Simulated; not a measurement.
### Simulated STM of Mo(100)-(3x1) missing row

The cell holds 14 atoms: 14 Mo. Its edges and angles: a = 9.450 Å, b = 3.150 Å, c = 23.300 Å, α = 90.0°, β = 90.0°, γ = 90.0°. Vacuum lies along c.

- method: plane-wave DFT, PBE, built-in PAW; Tersoff-Hamann images (and 1 further level or step)
- program: unnamed code
- settings of one run: cutoff 420 eV, 8×20×1 k-mesh, Fermi-Dirac occupations, smearing width 0.05 eV, surface Mo(100)-(3x1) missing row, biases (-0.3, -1, -2, 0.3, 1, 2) V, heights (3, 4.5) Å, PAW set soft 2
- cost: 4 runs, 6.3 min in all on 4 threads of Intel Xeon Platinum 8488C (Sapphire Rapids), shared host (the runs of this entry)
- notes: The program’s warnings: xc potential rough in thin density. The in-plane cell was held at the value typed in, not relaxed. Spin-orbit coupling is left out, which matters for the bands of elements this heavy.
- work function: 3.85 eV
- filled states, sample bias -0.3 V, setpoint the mean density at 3 Å: corrugation 1.8 Å, highest 1.7 Å off the nearest upper atom (Mo)
- filled states, sample bias -0.3 V, setpoint the mean density at 4.5 Å: corrugation 1.2 Å, highest over Mo
- filled states, sample bias -1 V, setpoint the mean density at 3 Å: corrugation 1.3 Å, highest 1.7 Å off the nearest upper atom (Mo)
- filled states, sample bias -1 V, setpoint the mean density at 4.5 Å: corrugation 0.97 Å, highest over Mo
- filled states, sample bias -2 V, setpoint the mean density at 3 Å: corrugation 1.1 Å, highest 1.7 Å off the nearest upper atom (Mo)
- filled states, sample bias -2 V, setpoint the mean density at 4.5 Å: corrugation 0.88 Å, highest over Mo
- empty states, sample bias +0.3 V, setpoint the mean density at 3 Å: corrugation 1.3 Å, highest 1.7 Å off the nearest upper atom (Mo)
- empty states, sample bias +0.3 V, setpoint the mean density at 4.5 Å: corrugation 0.96 Å, highest 1.7 Å off the nearest upper atom (Mo)
- empty states, sample bias +1 V, setpoint the mean density at 3 Å: corrugation 1.7 Å, highest over Mo
- empty states, sample bias +1 V, setpoint the mean density at 4.5 Å: corrugation 1.0 Å, highest 1.1 Å off the nearest upper atom (Mo)
- empty states, sample bias +2 V, setpoint the mean density at 4.5 Å: corrugation 0.94 Å, highest over Mo

The bright spots lie over a site between the upper atoms or, by bias and height, over Mo in the filled states and over a site between the upper atoms or, by bias and height, over Mo or, by bias and height, over a point to the side of Mo in the empty states, with corrugations from 0.88 to 1.8 Å. Between 3 and 5 Å the density falls as exp(−2κz) with κ from 0.90 to 1.07 Å⁻¹, so the current drops by a factor of 6.1 to 8.5 per ångström.

[Hosts, paths, dates, database ids (printed as entryN), source tags and the programs' standing remarks are cut or masked in the printed files.]
